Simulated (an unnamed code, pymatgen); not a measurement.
**Powder patterns of TaH3 with pymatgen**

Wanted: positions, intensities and indices of the lines of TaH3. A made-up structure: cell and coordinates come from a r2SCAN relaxation of a made-up starting structure.

Library: pymatgen 2026.9.24; kinematic powder neutron diffraction, constant wavelength, bound coherent scattering lengths of natural elements, Lorentz factor 1/(sin² θ cos θ), nuclear scattering alone.

## Run 1: neutrons of λ = 1.594 Å

Contents of sample.cif:

```cif
data_sample
_cell_length_a 2.97347
_cell_length_b 2.97347
_cell_length_c 2.97347
_cell_angle_alpha 90.0000
_cell_angle_beta 90.0000
_cell_angle_gamma 90.0000
_space_group_name_H-M_alt 'Pm-3m'
_space_group_IT_number 221
loop_
_space_group_symop_operation_xyz
  'x,y,z'
  '-x,-y,-z'
  '-y,x,z'
  'y,-x,-z'
  '-x,-y,z'
  'x,y,-z'
  'y,-x,z'
  '-y,x,-z'
  'x,-y,-z'
  '-x,y,z'
  '-y,-x,-z'
  'y,x,z'
  '-x,y,-z'
  'x,-y,z'
  'y,x,-z'
  '-y,-x,z'
  'z,x,y'
  '-z,-x,-y'
  'z,-y,x'
  '-z,y,-x'
  'z,-x,-y'
  '-z,x,y'
  'z,y,-x'
  '-z,-y,x'
  '-z,x,-y'
  'z,-x,y'
  '-z,-y,-x'
  'z,y,x'
  '-z,-x,y'
  'z,x,-y'
  '-z,y,x'
  'z,-y,-x'
  'y,z,x'
  '-y,-z,-x'
  'x,z,-y'
  '-x,-z,y'
  '-y,z,-x'
  'y,-z,x'
  '-x,z,y'
  'x,-z,-y'
  '-y,-z,x'
  'y,z,-x'
  '-x,-z,-y'
  'x,z,y'
  'y,-z,-x'
  '-y,z,x'
  'x,-z,y'
  '-x,z,-y'
loop_
_atom_site_label
_atom_site_type_symbol
_atom_site_fract_x
_atom_site_fract_y
_atom_site_fract_z
_atom_site_occupancy
  Ta1 Ta 0.000000 0.000000 0.000000 1
  H1 H 0.500000 0.500000 0.000000 1
```

File run.py:

```python
from pymatgen.analysis.diffraction.neutron import NDCalculator
from pymatgen.core import Structure

s = Structure.from_file("sample.cif")
print(s.composition.formula, "|", len(s), "sites | density %.3f g/cm^3" % s.density)
calc = NDCalculator(wavelength=1.594)
pat = calc.get_pattern(s, two_theta_range=(0, 90))
print("2theta      d       I   hkl x multiplicity")
for tt, d, i, hkls in zip(pat.x, pat.d_hkls, pat.y, pat.hkls):
    if i >= 1:
        print("%7.3f %7.4f %7.2f  " % (tt, d, i) + " ".join("(" + " ".join(map(str, h["hkl"])) + ")x%d" % h["multiplicity"] for h in hkls))
```

```console
$ python run.py
```

```text
Ta1 H3 | 4 sites | density 11.620 g/cm^3
2theta      d       I   hkl x multiplicity
 31.095  2.9735   96.05  (1 0 0)x6
 44.551  2.1026  100.00  (1 1 0)x12
 55.324  1.7167    7.60  (1 1 1)x8
 64.834  1.4867    4.48  (2 0 0)x6
 73.647  1.3298   92.48  (2 1 0)x24
 82.075  1.2139   81.79  (2 1 1)x24
```

Run time: 1.4 s on 4 threads of Intel(R) Xeon(R) Platinum 8375C CPU @ 2.90GHz (Ice Lake), with other jobs on the host, peak memory 0.16 GiB.

6 lines are printed; the strongest is 110 at 44.55° (d = 2.103 Å).

**Reading.** The cell of run 1 is cubic, Pm-3m. In the true structure no condition holds for general hkl: the lattice is primitive. The space group sets no further condition on zones or rows. Absences alone leave P23, Pm-3, P432, P-43m and Pm-3m; intensities must choose among them.

[Logs are printed without paths, hosts, clocks, repeated set-up lines and the standing remarks that a program may print on its own settings, such as how far it seeks lower states.]

[A formula made up here can match a known compound.]
